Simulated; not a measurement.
**A ladder of settings on Zr2CO2 MXene, 4 layers (80 atoms)**

Aim: see how far forces, energy and gap of Zr2CO2 MXene, 4 layers (80 atoms) move when the settings change, and what each change costs. A setting counts as converged where the r.m.s. difference of forces stays under 1 % of the r.m.s. force.

Program: an electronic-structure code. Level of theory: Kohn-Sham DFT, PBE+D4, PAW (set soft_2), plane waves. Results are calculated unless marked as measured.

Most raw output is cut from this account.

## Step 1: Starting point

The cell holds 80 atoms: 16 C, 32 Zr and 32 O. Its edges and angles: a = 6.752 Å, b = 6.752 Å, c = 40.780 Å, α = 90.0°, β = 90.0°, γ = 120.0°. It derives from Zr2CO2 (Zr2CO2 MXene). 4 layers of Zr2CO2 MXene (a = 3.31 Å), 2 x 2 cells, biaxial strain +2 %, every second layer slid by 0.333 of a1 + 2 a2; facing planes 2.84, 2.72, 2.82 Å apart; 14 Å of vacuum. Regions: layer 1, 20 atoms (4 C, 8 Zr and 8 O); layer 2, 20 atoms (4 C, 8 Zr and 8 O); layer 3, 20 atoms (4 C, 8 Zr and 8 O); layer 4, 20 atoms (4 C, 8 Zr and 8 O). Vacuum lies along c.

What the set-up can't give: The cell is under 6 Å thick along two periodic directions, so every atom has periodic images of itself close by, which move with it.

## Step 2: Plane-wave single point

The first run fixes the reference, at a cutoff of 420 eV.

Contents of input.yaml:

```yaml
crystal:
  lattice:
    - [6.7524, 0.0, 0.0]
    - [-3.3762, 5.84775, 0.0]
    - [0.0, 0.0, 40.78]
  atoms:
    - { symbol: C, position: [0.00404, 0.00017, 0.22835] }
    - { symbol: Zr, position: [0.16704, 0.33497, 0.26193] }
    - { symbol: Zr, position: [0.33202, 0.1635, 0.19448] }
    - { symbol: O, position: [0.33551, 0.16654, 0.28419] }
    - { symbol: O, position: [0.16881, 0.33586, 0.17151] }
    - { symbol: C, position: [0.00351, 0.50165, 0.2282] }
    - { symbol: Zr, position: [0.16715, 0.83519, 0.26144] }
    - { symbol: Zr, position: [0.33121, 0.66489, 0.19415] }
[... 68 atom lines left out ...]
    - { symbol: Zr, position: [0.83448, 0.16768, 0.80599] }
    - { symbol: Zr, position: [0.003, 0.00259, 0.73823] }
    - { symbol: O, position: [0.00314, 0.00277, 0.82837] }
    - { symbol: O, position: [0.83331, 0.16641, 0.71548] }
kpoints:
  mp_grid: { grid: [2, 2, 1] }
hamiltonian:
  xc: pbe
  dispersion: d4
scf:
  occupations: { method: fixed }
output:
  forces: true
  populations: true
  dos:
    method: { smearing: { sigma: 0.08 } }
    de: 0.1
    projected:
      site_lists:
        C: [C]
        O: [O]
        Zr: [Zr]
        layer_1: [0, 1, 2, 3, 4, 5, 6, 7, 8, 9, 10, 11, 12, 13, 14, 15, 16, 17, 18, 19]
        layer_2: [20, 21, 22, 23, 24, 25, 26, 27, 28, 29, 30, 31, 32, 33, 34, 35, 36, 37, 38, 39]
        layer_3: [40, 41, 42, 43, 44, 45, 46, 47, 48, 49, 50, 51, 52, 53, 54, 55, 56, 57, 58, 59]
        layer_4: [60, 61, 62, 63, 64, 65, 66, 67, 68, 69, 70, 71, 72, 73, 74, 75, 76, 77, 78, 79]
  eigenvalues: true
  write_density: true
  write_potential: true
  volumetric_format: npy
```

Started as:

```
$ dft run input.yaml --threads 4 --pin off --max-ram 8192MiB --backend cpu --events-out ev --progress --plain --runs-dir out
```

It took 3.3 min on 4 threads of Arm Neoverse V1, shared host; peak memory 6.5 GiB; 13 min of CPU time.

The program notes that it cut back its work space to fit the memory limit and the exchange-correlation potential is rough where the density is thin.

Numbers from this run:

```yaml
free_energy: -156164.4674 eV
free_energy_per_atom: -1952.0558 eV/atom
scf_cycles: 12
r_m_s_force_component: 0.4165 eV/Å
longest_force: 1.24 eV/Å
fermi_energy: 6.056 eV
spacing_of_highest_filled_and_lowest_empty_level: 0.8158 eV
potential_in_mid_vacuum_over_the_fermi_level: 5.417 eV
potential_4p5_a_over_the_upper_face: 5.401 eV
potential_4p5_a_under_the_lower_face: 5.437 eV
spilling_of_the_projection: 0.004092
```

The r.m.s. force component of 0.42 eV/Å sets the scale for the differences below.

## Step 3: Cutoff 600 eV

The basis is enlarged, to see how much basis error the reference still holds. It goes from 420 to 600 eV.

Edit input.yaml of step 2 so:

```diff
@@ -18,3 +18,3 @@
   dos:
-    method: { smearing: { sigma: 0.08 } }
+    method: { smearing: { sigma: 0.15 } }
     de: 0.1
@@ -30,4 +30,3 @@
   eigenvalues: true
-  write_density: true
-  write_potential: true
-  volumetric_format: npy
+basis:
+  ecutwfc: "600 eV"
```

It took 5.6 min on 4 threads; peak memory 6.8 GiB.

Forces differ from the reference by 0.52 meV/Å r.m.s., 0.13 % of their size, well within a tolerance of 1 %; the energy by -3.0 meV/atom. It took 5.6 min and 12 cycles; the reference's time can't be set against it, since the two runs asked for unlike analyses.

## Step 4: Isolated slab (cell lengthened by the program)

Periodic images along the normal couple through the vacuum; this run cuts them off.

Edit input.yaml of step 3 so:

```diff
@@ -7,2 +7,3 @@
     [... the 80 atom lines of step 2 ...]
+  periodic: [true, true, false]
 kpoints:
@@ -16,5 +17,5 @@
   forces: true
-  populations: true
+  populations: intrinsic
   dos:
-    method: { smearing: { sigma: 0.15 } }
+    method: { smearing: { sigma: 0.08 } }
     de: 0.1
@@ -30,3 +31,4 @@
   eigenvalues: true
-basis:
-  ecutwfc: "600 eV"
+  write_density: true
+  write_potential: true
+  volumetric_format: npy
```

It took 7.8 min on 4 threads; peak memory 7.5 GiB; 30 min of CPU time.

The program notes that it cut back its work space to fit the memory limit and it set the height of the cell itself.

Forces differ from the reference by 2.0 meV/Å r.m.s., 0.49 % of their size; the energy by +0.11 meV/atom and the gap by -0.019 eV. It took 2.3 times the reference's time (shared host, so rough).

Numbers from this run:

```yaml
free_energy: -156164.4582 eV
free_energy_per_atom: -1952.0557 eV/atom
scf_cycles: 12
r_m_s_force_component: 0.4166 eV/Å
longest_force: 1.245 eV/Å
fermi_energy: -5.413 eV
spacing_of_highest_filled_and_lowest_empty_level: 0.7967 eV
potential_4p5_a_over_the_upper_face: 5.342 eV
potential_4p5_a_under_the_lower_face: 5.483 eV
```

Length of the force by element:

```csv
element,coordination,atoms,mean length of the force (eV/Å),spread,least,most
C,all,16,0.211,0.107,0.0641,0.474
O,all,32,0.758,0.160,0.422,1.05
Zr,all,32,0.794,0.205,0.416,1.24
```

Intrinsic-atomic-orbital charges by element:

```csv
element,coordination,atoms,mean charge (e),spread,least,most
C,all,16,-0.975,0.002,-0.978,-0.971
O,all,32,-0.690,0.0045,-0.698,-0.682
Zr,all,32,1.18,0.0066,1.17,1.20
```

By region:

```csv
region,atoms,mean length of the force (eV/Å),net charge (e)
layer 1,20,0.637,0
layer 2,20,0.549,0
layer 3,20,0.798,0
layer 4,20,0.669,0
```

Density of states as counts of states in windows of 0.5 eV (from the Fermi level), total and the larger projections:

```csv
from (eV),to (eV),total,Zr d,O p,layer 4,layer 3,layer 1,layer 2
-10,-9.5,3.2,0.3,0.1,1.5,1.5,0.2,0.0
-9.5,-9,19.5,4.0,0.3,5.5,5.6,4.5,3.8
-9,-8.5,9.3,2.4,0.1,0.9,0.9,3.3,4.1
-8.5,-6,0.0,0.0,0.0,0.0,0.0,0.0,0.0
-6,-5.5,0.1,0.0,0.1,0.1,0.0,0.0,0.0
-5.5,-5,7.8,2.3,3.6,2.4,2.0,1.7,1.8
-5,-4.5,34.4,9.0,21.0,9.9,9.6,7.2,7.5
-4.5,-4,61.4,14.5,40.5,16.7,14.2,15.9,14.3
-4,-3.5,51.0,10.7,35.9,11.0,12.8,13.2,13.7
-3.5,-3,36.4,4.2,27.5,7.6,8.9,9.4,10.0
-3,-2.5,4.4,1.1,1.3,1.3,1.3,1.0,0.9
-2.5,-2,23.9,7.2,5.6,7.4,6.8,5.5,3.9
-2,-1.5,24.5,6.5,7.1,4.7,5.3,6.5,7.7
-1.5,-1,23.3,5.2,5.2,7.0,6.8,5.1,4.0
-1,-0.5,16.7,3.4,4.8,2.4,2.6,4.9,6.6
-0.5,0,3.1,0.4,0.8,1.0,1.0,0.7,0.3
0,0.5,0.9,0.1,0.2,0.0,0.0,0.3,0.7
0.5,1,3.5,2.3,1.0,1.3,1.4,0.5,0.2
1,1.5,14.4,10.6,3.0,3.1,3.1,3.9,4.1
1.5,2,13.7,11.5,1.2,3.9,3.8,3.2,2.6
2,2.5,4.4,3.3,0.6,0.5,0.6,1.2,1.8
2.5,3,20.7,16.6,1.8,6.2,6.0,4.5,3.7
```

The curve was stored every 0.100 eV, coarse against its broadening of 0.08 eV, so these counts are rough.

With fixed occupations the program's Fermi level is the highest filled level.

Between -26 and -10 eV lie 64 more states.

The stored curve holds about 384 of the 640 electrons; the rest, give or take the few that broadening carries across the Fermi level, lie in deeper levels below its range.

The levels nearest the highest filled one (over half full), pooled over k-points and spins:

```csv
level less the highest filled one (eV),occupation
-0.204,2
-0.187,2
-0.0836,2
-0.0626,2
-0.0171,2
0,2
0.797,0
0.835,0
0.842,0
0.868,0
0.916,0
0.922,0
```

Planar average of the electrostatic potential energy along the normal, with the Fermi level as zero, after a running mean with a triangular window 4 Å wide at its base:

```csv
height (Å),potential energy (eV)
0.0,5.48
2.1,5.48
4.4,5.38
6.6,-2.86
8.9,-9.03
11.0,-8.51
13.2,0.78
15.5,-9.48
17.6,-9.37
19.9,-0.49
22.1,-7.42
24.2,-9.15
26.5,-4.64
28.7,-2.35
31.0,-9.25
33.1,-9.02
35.3,3.31
37.5,5.34
39.7,5.34
42.0,5.34
44.1,5.34
46.3,5.34
48.6,5.34
50.7,5.34
53.0,5.34
55.2,5.34
57.3,5.35
59.6,5.44
61.8,5.48
64.1,5.48
66.2,5.48
68.4,5.48
70.7,5.48
72.8,5.48
75.1,5.48
77.2,5.48
```

## Step 5: Γ point alone

Γ alone is the cheapest sampling; it is sound only if the cell is large enough.

Edit input.yaml of step 4 so:

```diff
@@ -7,5 +7,4 @@
     [... the 80 atom lines of step 2 ...]
-  periodic: [true, true, false]
 kpoints:
-  mp_grid: { grid: [2, 2, 1] }
+  mp_grid: { grid: [1, 1, 1] }
 hamiltonian:
@@ -17,5 +16,5 @@
   forces: true
-  populations: intrinsic
+  populations: true
   dos:
-    method: { smearing: { sigma: 0.08 } }
+    method: { smearing: { sigma: 0.15 } }
     de: 0.1
@@ -31,4 +30 @@
   eigenvalues: true
-  write_density: true
-  write_potential: true
-  volumetric_format: npy
```

Elapsed: 42 s, on 4 threads; peak memory 2.1 GiB.

Forces differ from the reference by 175 meV/Å r.m.s., 42 % of their size, far over a tolerance of 1 %; the energy by +224 meV/atom and the gap by -0.28 eV. The setting is coarser than the default on purpose.

## Step 6: Accuracy high

The program's preset is set to high. The cutoff stays at 420 eV, so this doesn't test the plane-wave basis.

Edit input.yaml of step 5 so:

```diff
@@ -8,3 +8,3 @@
 kpoints:
-  mp_grid: { grid: [1, 1, 1] }
+  mp_grid: { grid: [2, 2, 1] }
 hamiltonian:
@@ -18,3 +18,3 @@
   dos:
-    method: { smearing: { sigma: 0.15 } }
+    method: { smearing: { sigma: 0.1 } }
     de: 0.1
@@ -30 +30,2 @@
   eigenvalues: true
+accuracy: high
```

Run time: 3.1 min. Hardware: 4 threads; peak memory 5.5 GiB; 12 min of CPU time.

Forces differ from the reference by 0.004 meV/Å r.m.s., 0.001 % of their size, well within a tolerance of 1 %.

## Step 7: The ladder side by side

Differences are against the plane-wave reference (Kohn-Sham DFT, PBE+D4, PAW (set soft_2), plane waves), whose r.m.s. force component is 0.417 eV/Å. Energies are set beside the reference only for runs with its functional, potentials and electron count. Times are for 4 threads of Arm Neoverse V1, shared host. The reference's time includes grids, which some other runs skip.

```csv
run,"Δ force, r.m.s. (meV/Å)",share of r.m.s. force (%),Δ energy (meV/atom),Δ gap (eV),cycles,time,host memory (GiB)
reference,-,-,-,-,12,3.3 min,6.5
cutoff 600 eV,0.522,0.125,-3.03,-2.0e-4,12,5.6 min,6.8
isolated slab (cell lengthened by the program),2.04,0.489,0.115,-0.0191,12,7.8 min,7.5
Γ point alone,175,42.0,224,-0.282,13,42 s,2.1
accuracy high,0.004,0.001,0,0,12,3.1 min,5.5
```

## Step 8: The reference in detail

The comparisons rest on this run, so its electronic structure is set out here.

Length of the force by element:

```csv
element,coordination,atoms,mean length of the force (eV/Å),spread,least,most
C,all,16,0.212,0.107,0.066,0.476
O,all,32,0.758,0.159,0.425,1.05
Zr,all,32,0.794,0.205,0.412,1.24
```

Löwdin charges by element (they lack the spilled electrons, 0.033 e an atom on average):

```csv
element,coordination,atoms,mean charge (e),spread,least,most
C,all,16,-0.923,0.0015,-0.926,-0.921
O,all,32,-0.649,0.0044,-0.657,-0.642
Zr,all,32,1.19,0.0067,1.18,1.21
```

By region:

```csv
region,atoms,mean length of the force (eV/Å)
layer 1,20,0.637
layer 2,20,0.549
layer 3,20,0.798
layer 4,20,0.669
```

States in the cell by windows of 1 eV, zero at the Fermi level; the larger projections on atomic orbitals stand beside the total:

```csv
from (eV),to (eV),total,Zr d,O p,layer 4,layer 3,layer 1,layer 2
-18,-17,63.7,5.5,0.1,15.8,15.9,15.9,15.9
-17,-10,0.0,0.0,0.0,0.0,0.0,0.0,0.0
-10,-9,24.2,4.7,0.3,7.1,7.3,5.6,4.2
-9,-8,7.8,2.0,0.0,0.9,0.7,2.4,3.8
-8,-6,0.0,0.0,0.0,0.0,0.0,0.0,0.0
-6,-5,8.3,2.5,3.9,2.5,2.1,1.9,1.9
-5,-4,98.8,24.2,63.7,26.6,24.4,24.8,22.7
-4,-3,84.3,14.1,61.3,18.6,21.1,21.0,22.9
-3,-2,29.9,8.8,7.1,8.6,8.2,7.5,5.2
-2,-1,48.1,11.8,12.2,11.7,12.2,11.5,12.1
-1,0,17.9,3.2,5.2,3.4,3.3,4.7,6.3
0,1,4.6,2.7,1.3,1.3,1.4,0.9,0.8
1,2,28.6,22.6,4.2,7.0,6.8,7.2,7.1
2,3,25.7,20.5,2.4,6.7,6.7,6.0,5.6
```

The curve was stored every 0.10 eV, coarse against its broadening of 0.08 eV, so these counts are rough.

With fixed occupations the program's Fermi level is the highest filled level.

The stored curve holds about 384 of the 640 electrons; the rest, give or take the few that broadening carries across the Fermi level, lie in deeper levels below its range.

The levels nearest the highest filled one (over half full), pooled over k-points and spins:

```csv
level less the highest filled one (eV),occupation
-0.180,2
-0.161,2
-0.0975,2
-0.076,2
-0.0175,2
0,2
0.816,0
0.852,0
0.863,0
0.89,0
0.937,0
0.940,0
```

Planar average of the electrostatic potential energy along the normal, with the Fermi level as zero, after a running mean with a triangular window 4 Å wide at its base:

```csv
height (Å),potential energy (eV)
0.0,5.42
1.1,5.43
2.3,5.44
3.5,5.44
4.7,5.23
5.8,2.22
6.9,-5.28
8.1,-9.63
9.3,-8.89
10.5,-9.63
11.6,-5.61
12.7,0.68
13.9,-2.04
15.2,-9.05
16.3,-8.94
17.4,-9.16
18.5,-8.26
19.7,-1.58
21.0,-0.74
22.1,-7.56
23.2,-9.56
24.4,-9.14
25.5,-9.47
26.8,-2.98
27.9,0.91
29.0,-4.70
30.2,-9.61
31.3,-9.02
32.6,-9.72
33.7,-6.24
34.8,1.42
36.0,5.03
37.1,5.38
38.4,5.40
39.5,5.41
40.6,5.42
```

Valence density in the ca plane at fractional y = 0.000, with atoms of C and Zr and O within 0.2 Å of it. It is the smooth field of the valence electrons, not physical close to the nuclei.

Values in e/Å³, 10 rows by 16 columns, each cell a mean:
```
0.2 0.4 3.0 0.4 0.0 0.1 0.4 1.3 0.5 0.1 0.0 0.0 0.4 3.1 1.0 0.1
0.3 0.3 0.3 0.1 0.1 0.3 0.3 0.4 0.3 0.3 0.1 0.0 0.2 0.5 0.3 0.3
0.4 0.5 0.2 0.0 0.1 0.5 0.4 0.2 0.3 0.5 0.2 0.0 0.3 0.2 0.3 0.4
0.2 0.3 0.6 0.1 0.1 0.2 0.3 0.6 0.3 0.2 0.1 0.0 0.2 1.0 0.4 0.2
0.1 0.5 4.4 0.5 0.0 0.1 0.4 1.5 0.6 0.1 0.0 0.0 0.4 3.5 1.4 0.1
0.2 0.4 3.1 0.4 0.0 0.1 0.4 1.2 0.5 0.1 0.0 0.0 0.3 3.0 1.1 0.1
0.3 0.3 0.3 0.1 0.1 0.3 0.3 0.3 0.3 0.3 0.1 0.0 0.2 0.5 0.3 0.3
0.4 0.5 0.2 0.0 0.1 0.5 0.4 0.2 0.4 0.5 0.2 0.0 0.3 0.2 0.3 0.4
0.2 0.3 0.6 0.1 0.1 0.2 0.3 0.5 0.3 0.2 0.1 0.0 0.2 1.0 0.4 0.2
0.1 0.4 4.5 0.6 0.0 0.1 0.4 1.5 0.6 0.1 0.0 0.0 0.5 3.5 1.3 0.1
```
Columns run along c (16.0 Å, from fractional 0.41 to 0.80 of the cell), rows up along a (6.8 Å). Atoms in or near the plane, at fractional coordinates: O at (0.47, 0.50), O at (0.47, 0.00), C at (0.59, 0.00), C at (0.59, 0.50), Zr at (0.74, 0.50), Zr at (0.74, 0.00).

Electrostatic potential energy in the ca plane at fractional y = 0.000, with atoms of C and Zr and O within 0.2 Å of it. With pseudopotentials it is smooth inside the atoms' cores, unlike the true potential.

Ten even steps from '0' (-49 eV) to '9' (11 eV), each cell a mean:
```
99999999998500016899996225999999999850069999
88999999998742247999988779999999988886689889
88899999999877778998888899999999888889988888
77789999999998899998777899999998876789987778
66789999999999999988767899999998766789987678
77889999999988889998777899999998877889988778
88899999999864468999888889999999888888888889
99999999998620027899997447999999999862379999
99999999998500005899994004999999999830059999
99999999998500016899995225999999999850169999
88999999998741247999988679999999988886789889
88899999999877788998888899999999888889988888
77789999999998899998777899999998877789987778
66789999999999999988767899999998766789987678
77889999999988889998877899999998877889987778
88899999999864468999888889999999888888888888
99999999998620026899997447999999999863379999
99999999998500005899995004999999999830059999
```
Columns run along c (16.0 Å, from fractional 0.26 to 0.65 of the cell; values clipped at the 3rd and 97th percentile), rows up along a (6.8 Å). Atoms in or near the plane, at fractional coordinates: Zr at (0.38, 0.50), O at (0.47, 0.50), Zr at (0.38, 0.00), O at (0.47, 0.00), C at (0.59, 0.00), C at (0.59, 0.50).

Mean Löwdin charges: C -0.92, O -0.65, Zr +1.19 e (they miss 0.41 % of the electrons, so they add up to more than the cell's charge). The potential stands 5.40 eV above the highest filled level over the upper face and 5.44 eV under the lower one, a reading of the ionisation potential at this level on the run's k-points, but a rough one: there is no dipole correction, and the values are taken inside the vacuum, not at the faces.

[end of part 1 of 2]

[Logs are printed without paths, hosts, clocks, repeated set-up lines and the standing remarks that a program may print on its own settings, such as how far it seeks lower states.]

[Hosts, paths, dates, database ids (printed as entryN), source tags and the programs' standing remarks are cut or masked in the printed files.]
